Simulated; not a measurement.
**The 1T-PbClBr monolayer under a gate**

Aim: charge, voltage and capacitance of the 1T-PbClBr monolayer in a field-effect set-up.

Calculated with an electronic-structure code; plane-wave DFT, PBE-D3(BJ), built-in PAW.

### 1. Set-up

The cell holds 3 atoms: 1 Br, 1 Pb and 1 Cl. Its edges and angles: a = 3.500 Å, b = 3.500 Å, c = 36.992 Å, α = 90.0°, β = 90.0°, γ = 120.0°. Vacuum lies along c.

### 2. Relaxing the slab

The starting cell is a guess, so the in-plane lattice and the atoms are relaxed first, with the slab cut off from its images along the normal.

File input.yaml:

```yaml
crystal:
  lattice:
    - [3.499742, 0.0, 0.0]
    - [-1.749871, 3.0308654787, 0.0]
    - [0.0, 0.0, 36.9918058107]
  atoms:
    - { symbol: Br, position: [0.6666666667, 0.3333333333, 0.459561236] }
    - { symbol: Pb, position: [0.0, 0.0, 0.5040937073] }
    - { symbol: Cl, position: [0.3333333333, 0.6666666667, 0.540438764] }
  periodic: [true, true, false]
kpoints:
  mp_grid: { grid: [12, 12, 1] }
hamiltonian:
  xc: pbe
  dispersion: d3bj
scf:
  occupations: { method: fermi_dirac, width: 0.05 }
  convergence: { dr2_threshold: 1.0e-09 }
relax:
  f_tol: 0.004
  max_steps: 90
  cell: {}
output:
  write_potential: true
  write_density: true
  volumetric_format: npy
```

On the command line:

```bash
dft run input.yaml --threads 4 --pin off --max-ram 6144MiB --backend cpu --events-out ev --progress --plain --runs-dir out
```

Numbers of over 12 decimals in the logs are rounded to 6 here.

What it wrote:

```text
Warning: relax.cell: scf.convergence.dr2_threshold = 1e-9 eV is looser than the 1.77738787723e-10 eV advised for a relaxation that steers and ends on the stress (1e-10 eV for each atom of the cell: 3, times the square of relax.cell.stress_2d_tol = 0.05 N/m over 13.0 Å (the atoms' height at the walk's start and 5 Å past either face), 3.849e-2 GPa, over a crystal's default 0.05). What an SCF threshold leaves in a stress goes as its square root, and in the free energy as the threshold itself, and one threshold admits the most on a small cell: [figures from the program's tests cut] Set scf.convergence.dr2_threshold to 1.77738787723e-10 eV or tighter. [rest of the remark cut]
Engine: dft, x86_64-unknown-linux-gnu
Pseudopotentials: kind: paw
Pseudopotential: Br, paw, valence charge 7, recommended cutoff 420 eV (normal), Br.paw
Pseudopotential: Pb, paw, valence charge 14, recommended cutoff 420 eV (normal), Pb.paw
Pseudopotential: Cl, paw, valence charge 7, recommended cutoff 420 eV (normal), Cl.paw
Functional definition: PBE
  parameter kappa = 0.804
  parameter beta = 0.066725
  exchange = pbe_x(kappa = kappa, mu = beta*pi^2/3)
  correlation = pbe_c(beta = beta)
Crystal: 3 atoms, lattice volume = 392.381 Å³
Basis set: ecut = 420 eV, 7629 PW (Γ), exchange–correlation on 48×48×500 points (8 copies of the dense FFT grid, shifted against one another)
Bands: 18, of which v1, the nominal top of the filled ones, is band 14 counted from 1 (13 counted from 0)
Symmetry: 6 space group operations
Space group: P3m1 (ITA 156), of the structure as read, at distance tolerance 7.3e-5 Å
k-points: 19 of 144 (time reversal used)
Non-local potential: Br, projectors of the file, l = 0: 2, l = 1: 2, l = 2: 2
Non-local potential: Pb, projectors of the file, l = 0: 2, l = 1: 2, l = 2: 2, l = 3: 2
Non-local potential: Cl, projectors of the file, l = 0: 2, l = 1: 2, l = 2: 2
PAW form: soft (Blöchl's): semilocal exchange-correlation on the pseudo side does not see the compensation charge
PAW one-centre angular grid: Br, 110 points (default); XC on 64 Gauss nodes
PAW one-centre angular grid: Pb, 590 points (default); XC on 64 Gauss nodes
PAW one-centre angular grid: Cl, 110 points (default); XC on 64 Gauss nodes
Initial density: superposition of atomic densities (neutral atoms: chi_scale 0, normalization atom), corrected by the library's trained network
Initial wavefunctions: pseudopotential atomic-orbital guess
Functional: x = pbe(κ = 0.804, μ = 0.219515), c = pbe(β = 0.066725)
SCF iter   1: F=—  HF=-15768.155977 eV  |F-HF|=—  |Δ(HF+E_count)|=         —  Δρ=1.60e-3  dr2=1.94e-2  ethr=1.77e-3  ⟨swp⟩=19.4  Hψ=4283  notcnv=0
preconditioner: auto → Resta (q_TF=auto, 1.757 Å⁻¹)  ε∞=1.4  [insulator: Δε(μ)=2.136 eV  Ē_g=15.571 eV  σ=0.050 eV  W_gap=1.00  n_scr=20 (ndim 8)  ℏωp=9.9 eV  f_vac=0.809  D(μ)=0.00/eV (n_scr^D=0)  ε∞_Penn≈1.4  vacuum switching on, ρ_ref=1.8e-2 e/Å³]
SCF iter   2: F=—  HF=-15768.154965 eV  |F-HF|=—  |Δ(HF+E_count)|=   1.01e-3  Δρ=1.04e-3  dr2=2.12e-2  ethr=6.92e-5  ⟨swp⟩=4.7  Hψ=1217  notcnv=0
SCF iter   3: F=—  HF=-15768.154735 eV  |F-HF|=—  |Δ(HF+E_count)|=   2.30e-4  Δρ=8.62e-4  dr2=1.69e-2  ethr=6.92e-5  ⟨swp⟩=5.0  Hψ=844  notcnv=0
SCF iter   4: F=—  HF=-15768.153180 eV  |F-HF|=—  |Δ(HF+E_count)|=   1.55e-3  Δρ=3.34e-4  dr2=1.10e-3  ethr=6.04e-5  ⟨swp⟩=2.9  Hψ=504  notcnv=0
SCF iter   5: F=—  HF=-15768.153152 eV  |F-HF|=—  |Δ(HF+E_count)|=   2.78e-5  Δρ=9.70e-5  dr2=7.14e-5  ethr=3.92e-6  ⟨swp⟩=3.1  Hψ=759  notcnv=0
SCF iter   6: F=—  HF=-15768.153205 eV  |F-HF|=—  |Δ(HF+E_count)|=   5.27e-5  Δρ=2.88e-5  dr2=4.01e-6  ethr=2.55e-7  ⟨swp⟩=3.4  Hψ=839  notcnv=0
SCF iter   7: F=—  HF=-15768.153212 eV  |F-HF|=—  |Δ(HF+E_count)|=   6.99e-6  Δρ=1.85e-5  dr2=2.50e-6  ethr=1.43e-8  ⟨swp⟩=3.2  Hψ=841  notcnv=0
SCF iter   8: F=—  HF=-15768.153193 eV  |F-HF|=—  |Δ(HF+E_count)|=   1.97e-5  Δρ=8.70e-6  dr2=8.19e-7  ethr=8.95e-9  ⟨swp⟩=2.3  Hψ=639  notcnv=0
SCF iter   9: F=—  HF=-15768.153192 eV  |F-HF|=—  |Δ(HF+E_count)|=   1.65e-7  Δρ=1.93e-6  dr2=3.37e-8  ethr=2.93e-9  ⟨swp⟩=3.1  Hψ=687  notcnv=0
SCF iter  10: F=—  HF=-15768.153192 eV  |F-HF|=—  |Δ(HF+E_count)|=   7.69e-9  Δρ=3.84e-7  dr2=1.11e-9  ethr=1.20e-10  ⟨swp⟩=3.1  Hψ=780  notcnv=0
SCF iter  11: F=-15768.153192 eV  HF=-15768.153192 eV  |F-HF|=7.28e-12  |Δ(HF+E_count)|=  8.73e-11  Δρ=7.77e-8  dr2=3.72e-11  ethr=3.57e-12  ⟨swp⟩=13.0  Hψ=3110  notcnv=0
SCF 1 converged in 11 iterations: F = -15768.153192 eV  dr2 = 3.72e-11
  greatest PAW one-centre occupation: 0.985 electrons in one spin orbital (limit 2), on the Pb atom at site 1 (counted from 0), in its partial waves of l = 2
relax step   1: F+E_penalty+E_count = -15768.15319235 eV  Δ(F+E_penalty+E_count) = +0.000e0 eV  max|allowed force component| = 6.796e0 eV/Å  Δτ_max = 0.0000 Å  P = +32.634 N/m  Ω = 392.381 Å³  fix = [c, alpha, beta]  reactions: c +0.000 N/m  (11 SCF iters, accepted)
Crystal: 3 atoms, lattice volume = 402.806 Å³
Basis set: ecut = 420 eV, 7749 PW (Γ), exchange–correlation on 48×48×500 points (8 copies of the dense FFT grid, shifted against one another)
Initial density: handed on by an earlier stage of this run
Initial wavefunctions: those handed on with the density
iter 1 solved again at ethr=5.34e-4 eV; its pass at ethr=3.10e-3 eV (dr2=1.49e-1 eV) is discarded
SCF iter   1: F=—  HF=-15770.492662 eV  |F-HF|=—  |Δ(HF+E_count)|=         —  Δρ=3.23e-3  dr2=1.47e-1  ethr=5.34e-4  ⟨swp⟩=1.9  Hψ=3171  notcnv=0
preconditioner: auto → Resta (q_TF=auto, 1.749 Å⁻¹)  ε∞=1.4  [insulator: Δε(μ)=2.649 eV  Ē_g=14.901 eV  σ=0.050 eV  W_gap=1.00  n_scr=20 (ndim 8)  ℏωp=9.8 eV  f_vac=0.802  D(μ)=0.00/eV (n_scr^D=0)  ε∞_Penn≈1.4  vacuum switching on, ρ_ref=1.6e-2 e/Å³]
SCF iter   2: F=—  HF=-15770.465936 eV  |F-HF|=—  |Δ(HF+E_count)|=   2.67e-2  Δρ=1.63e-3  dr2=4.96e-2  ethr=5.26e-4  ⟨swp⟩=4.5  Hψ=727  notcnv=0
SCF iter   3: F=—  HF=-15770.459856 eV  |F-HF|=—  |Δ(HF+E_count)|=   6.08e-3  Δρ=9.91e-4  dr2=1.92e-2  ethr=1.77e-4  ⟨swp⟩=4.3  Hψ=784  notcnv=0
SCF iter   4: F=—  HF=-15770.457742 eV  |F-HF|=—  |Δ(HF+E_count)|=   2.11e-3  Δρ=5.95e-4  dr2=9.45e-4  ethr=6.85e-5  ⟨swp⟩=2.6  Hψ=523  notcnv=0
SCF iter   5: F=—  HF=-15770.457984 eV  |F-HF|=—  |Δ(HF+E_count)|=   2.42e-4  Δρ=1.99e-4  dr2=1.62e-4  ethr=3.37e-6  ⟨swp⟩=3.2  Hψ=709  notcnv=0
SCF iter   6: F=—  HF=-15770.458009 eV  |F-HF|=—  |Δ(HF+E_count)|=   2.52e-5  Δρ=5.47e-5  dr2=7.73e-6  ethr=5.79e-7  ⟨swp⟩=2.9  Hψ=641  notcnv=0
SCF iter   7: F=—  HF=-15770.458013 eV  |F-HF|=—  |Δ(HF+E_count)|=   4.19e-6  Δρ=1.11e-5  dr2=4.04e-7  ethr=2.76e-8  ⟨swp⟩=3.4  Hψ=771  notcnv=0
[...]
relax step   5: F+E_penalty+E_count = -15772.54404329 eV  Δ(F+E_penalty+E_count) = -1.933e-1 eV  max|allowed force component| = 2.458e-2 eV/Å  Δτ_max = 0.0452 Å  P = +1.658 N/m  Ω = 523.843 Å³  energy of the carried Pulay correction = -2.915e-3 eV  fix = [c, alpha, beta]  reactions: c +0.000 N/m  (9 SCF iters, accepted)
relax step   6: F+E_penalty+E_count = -15772.60683575 eV  Δ(F+E_penalty+E_count) = -6.279e-2 eV  max|allowed force component| = 1.160e-1 eV/Å  Δτ_max = 0.0781 Å  P = -0.209 N/m  Ω = 569.260 Å³  energy of the carried Pulay correction = -3.740e-3 eV  fix = [c, alpha, beta]  reactions: c -0.000 N/m  (9 SCF iters, accepted)
relax step   7: F+E_penalty+E_count = -15772.60853661 eV  Δ(F+E_penalty+E_count) = -1.701e-3 eV  max|allowed force component| = 6.979e-2 eV/Å  Δτ_max = 0.0118 Å  P = -0.117 N/m  Ω = 569.774 Å³  energy of the carried Pulay correction = -3.749e-3 eV  fix = [c, alpha, beta]  reactions: c -0.000 N/m  (7 SCF iters, accepted)
relax step   8: F+E_penalty+E_count = -15772.60940263 eV  Δ(F+E_penalty+E_count) = -8.660e-4 eV  max|allowed force component| = 5.043e-3 eV/Å  Δτ_max = 0.0171 Å  P = +0.003 N/m  Ω = 570.701 Å³  energy of the carried Pulay correction = -3.765e-3 eV  fix = [c, alpha, beta]  reactions: c +0.000 N/m  (8 SCF iters, accepted)
relax step   9: F+E_penalty+E_count = -15772.60940317 eV  Δ(F+E_penalty+E_count) = -5.434e-7 eV  max|allowed force component| = 4.052e-4 eV/Å  Δτ_max = 0.0004 Å  P = -0.000 N/m  Ω = 570.773 Å³  energy of the carried Pulay correction = -3.766e-3 eV  fix = [c, alpha, beta]  reactions: c -0.000 N/m  (5 SCF iters, accepted)
relax step  10: F+E_penalty+E_count = -15772.65819597 eV  Δ(F+E_penalty+E_count) = -4.879e-2 eV  max|allowed force component| = 6.784e-4 eV/Å  Δτ_max = 0.0000 Å  P = +0.742 N/m  Ω = 570.773 Å³  fix = [c, alpha, beta]  reactions: c +0.000 N/m  stress off target by 7.42e-1 N/m on what of the cell is left free  SCF on the basis re-selected at this cell (its energy is not comparable with the rows above)  (8 SCF iters)
relax step  11: F+E_penalty+E_count = -15772.67730980 eV  Δ(F+E_penalty+E_count) = -1.911e-2 eV  max|allowed force component| = 1.195e-2 eV/Å  Δτ_max = 0.0483 Å  P = +0.289 N/m  Ω = 592.916 Å³  energy of the carried Pulay correction = -2.901e-4 eV  fix = [c, alpha, beta]  reactions: c +0.000 N/m  (8 SCF iters, accepted)
relax step  12: F+E_penalty+E_count = -15772.68148385 eV  Δ(F+E_penalty+E_count) = -4.174e-3 eV  max|allowed force component| = 3.706e-3 eV/Å  Δτ_max = 0.0382 Å  P = +0.009 N/m  Ω = 609.158 Å³  energy of the carried Pulay correction = -5.099e-4 eV  fix = [c, alpha, beta]  reactions: c +0.000 N/m  (8 SCF iters, accepted)
iter 1 solved again at ethr=1.47e-6 eV; its pass at ethr=3.10e-3 eV (dr2=4.11e-4 eV) is discarded
SCF iter   1: F=—  HF=-15772.681804 eV  |F-HF|=—  |Δ(HF+E_count)|=         —  Δρ=2.80e-5  dr2=9.05e-7  ethr=1.47e-6  ⟨swp⟩=4.6  Hψ=4223  notcnv=0
eigensolver tolerance schedule: the retry pair's looser diagonalisation over-reported the residual by 452.74 of it (diagonalisation noise at 0.27 of the residual, at the tolerance the schedule requests for it); recorded, not acted on — ethr = c·dr2/N_el stays at c = 1.0e-1
preconditioner: auto → Resta (q_TF=auto, 1.633 Å⁻¹)  ε∞=1.3  [insulator: Δε(μ)=2.984 eV  Ē_g=13.843 eV  σ=0.050 eV  W_gap=1.00  n_scr=18 (ndim 8)  ℏωp=8.0 eV  f_vac=0.812  D(μ)=0.00/eV (n_scr^D=0)  ε∞_Penn≈1.3  vacuum switching on, ρ_ref=1.4e-2 e/Å³]
SCF iter   2: F=—  HF=-15772.681910 eV  |F-HF|=—  |Δ(HF+E_count)|=   1.07e-4  Δρ=1.28e-5  dr2=1.55e-7  ethr=3.23e-9  ⟨swp⟩=3.9  Hψ=1001  notcnv=0
SCF iter   3: F=—  HF=-15772.681940 eV  |F-HF|=—  |Δ(HF+E_count)|=   2.99e-5  Δρ=3.30e-6  dr2=4.91e-8  ethr=5.54e-10  ⟨swp⟩=2.5  Hψ=600  notcnv=0
SCF iter   4: F=—  HF=-15772.681944 eV  |F-HF|=—  |Δ(HF+E_count)|=   3.43e-6  Δρ=1.35e-6  dr2=4.54e-8  ethr=1.75e-10  ⟨swp⟩=3.5  Hψ=693  notcnv=0
SCF iter   5: F=-15772.681945 eV  HF=-15772.681944 eV  |F-HF|=2.15e-7  |Δ(HF+E_count)|=   6.24e-7  Δρ=4.66e-7  dr2=8.15e-10  ethr=3.57e-12  ⟨swp⟩=15.5  Hψ=3398  notcnv=0
SCF 13 converged in 5 iterations: F = -15772.681945 eV  dr2 = 8.15e-10
relax step  13: F+E_penalty+E_count = -15772.68194450 eV  Δ(F+E_penalty+E_count) = -4.607e-4 eV  max|allowed force component| = 3.747e-3 eV/Å  Δτ_max = 0.0000 Å  P = +0.008 N/m  Ω = 609.158 Å³  fix = [c, alpha, beta]  reactions: c +0.000 N/m  stress off target by 7.56e-3 N/m on what of the cell is left free  SCF on the basis re-selected at this cell (its energy is not comparable with the rows above)  (5 SCF iters)
basis re-selected at this cell: Δ(F+E_penalty+E_count) = -4.607e-4 eV, ΔP = -0.002 N/m vs the last step (what re-selecting the basis moved, of the pressure what is left beyond the Pulay correction that the steps carried, after the strain that the cell walked since its last selection, with what the two solves' SCF thresholds leave and, on support functions, any second-order correction that the steps lacked; it is no m [...]
WARN: The output density's exchange-correlation potential varies sharply where the density is thin. Do not read a vacuum level from v_tot or v_xc, or from such a field of the output density. On a cell that repeats whose density bears no net charge and no dipole along the vacuum's axis use v_es (v_loc + v_h of the components); under efield.dipole_correction with no amplitude use v_es + v_field, which holds any externa [...]
SCF converged after 5 iterations
Free energy (F): -15772.681945 eV
Harris-Foulkes:  -15772.681944 eV  (|F-HF|=2.15e-7)
Internal energy: -15772.681945 eV  (E = F + TS)
E sigma→0 (E₀):  -15772.681945 eV
Fermi energy:    -5.604647 eV
--- Per-component energies (eV) ---
  E_band       = -438.102780
  E_kinetic    = 579.307817
  E_local      = -35324.274867  (includes V_loc(G=0)·N_el)
  E_nonlocal   = 448.699412
  E_hartree    = 17276.307294
  E_xc         = -592.278037
  E_vxc        = -357.439708  (∫ρ·V_xc dr)
  E_paw        = -13307.930708  (= ΣΔE_a)
  E_vpaw       = -337.008910  (= ΣTr[D̂ρ^β])
  E_aug_tail   = 0.000136  (compensation charges beyond the density's cutoff)
  E_ewald      = 15147.965002
  E_disp       = -0.477994  (pairwise vdW)
  E_smearing   = -0.000000  (= −TS)
  E_closure    = -0.000000  (closes the sum)
  Σ components = -15772.681945   (vs F -15772.681945, Δ=0.00e0)
--- Forces (eV/Å), atoms counted from 1 ---
  atom   1  Br     0.00000000     0.00000000     0.00257895
  atom   2  Pb     0.00000000     0.00000000     0.00116718
  atom   3  Cl    -0.00000000    -0.00000000    -0.00374758
  max |Σ_I F_I| component: 1.45e-6 eV/Å
--- 2D stress c σ (N/m, compression-positive) ---
        0.007563       0.000000      -0.000000
        0.000000       0.007563       0.000000
       -0.000000       0.000000       0.000000
  P = ½ c Tr σ = 0.0076 N/m
--- Band table (eV; the first three rows and the last of 19) ---
  k-point 0: bands = [... 10 lower, -8.2885, -7.9451, -7.9451, -7.5987, -4.1849, -2.5156, -2.5156, -0.6128]
  k-point 1: bands = [... 10 lower, -8.2833, -8.0991, -7.9547, -7.4752, -4.0048, -2.6476, -2.4578, -0.4684]
  k-point 2: bands = [... 10 lower, -8.4380, -8.2081, -7.9811, -7.3242, -3.6369, -2.7742, -2.3121, -0.2123]
  k-point 18: bands = [... 10 lower, -9.3051, -8.2501, -8.1267, -7.1691, -2.4273, -2.3090, -1.9070, 1.3129]
--- Relaxed structure (11 steps of the walk, 11 accepted, 2 SCFs on fresh bases) ---
  F+E_penalty+E_count = -15772.68194450 eV   max|allowed force component| = 3.747e-3 eV/Å   (the final SCF, on the basis selected at the relaxed cell)
  cell:  # Å, volume = 609.1575 Å³
    - [4.360605, 0.0, 0]
    - [-2.180302, 3.776395, 0]
    - [0, 0, 36.9918058107]
  atoms:
    - { symbol: Br, position: [0.666667, 0.333333, 0.456706] }
    - { symbol: Pb, position: [0, 0, 0.503533] }
    - { symbol: Cl, position: [0.333333, 0.666667, 0.543855] }
```

It took 31 s on 4 threads of Intel Xeon 6975P-C (Granite Rapids), shared host; peak memory 0.98 GiB.

The steps of the relaxation:

```tsv
step	energy less that of the first step (eV)	largest force component (eV/Å)	volume (Å³)
1	0.0000	6.7960	392.38
2	-2.3048	3.9932	402.81
3	-3.7799	1.0628	439.14
4	-4.1976	0.2908	480.54
5	-4.3909	0.0246	523.84
6	-4.4536	0.1160	569.26
7	-4.4553	0.0698	569.77
8	-4.4562	0.0050	570.70
9	-4.4562	0.0004	570.77
10*	-4.5050	0.0007	570.77
11	-4.5241	0.0120	592.92
12	-4.5283	0.0037	609.16
13*	-4.5288	0.0037	609.16
```

Relaxation steps marked * repeat the geometry before them on a plane-wave basis chosen anew for their cell, so energy and pressure can jump there.

The run keeps the 6 symmetry operations that it works with, so distortions that break them were not tested.

```tsv
cell as run	before	after	change
a (Å)	3.500	4.361	+24.6 %
b (Å)	3.500	4.361	+24.6 %
```

The atoms that moved most (Å, along periodic axes as changes of fractional coordinates times the final cell, across vacuum about the mean position):

```tsv
atom	dx	dy	dz	length
Cl3	0.000	0.000	0.126	0.126
Br1	0.000	0.000	-0.106	0.106
Pb2	0.000	0.000	-0.021	0.021
```

Final coordinates:

```xyz
3
Lattice="4.3606 0.0000 0.0000 -2.1803 3.7764 0.0000 0.0000 0.0000 36.9918" Properties=species:S:1:pos:R:3
Br    2.1803    1.2588   16.8944
Pb    0.0000    0.0000   18.6266
Cl    0.0000    2.5176   20.1182
```

This step gave:

| Quantity | Value |
| --- | --- |
| gap on the k-mesh | 2.984 eV |

The lattice constant a goes from 3.500 to 4.361 Å.

(Part 1 of 4 ends here.)

[Logs are printed without paths, hosts, clocks, repeated set-up lines and the standing remarks that a program may print on its own settings, such as how far it seeks lower states.]

[Hosts, paths, dates, database ids (printed as entryN), source tags and the programs' standing remarks are cut or masked in the printed files.]

[Maps of the electrostatic potential energy from the program leave out the sawtooth potential of an applied field or a dipole correction, so their vacuum need not be flat; planar profiles and work functions include it.]
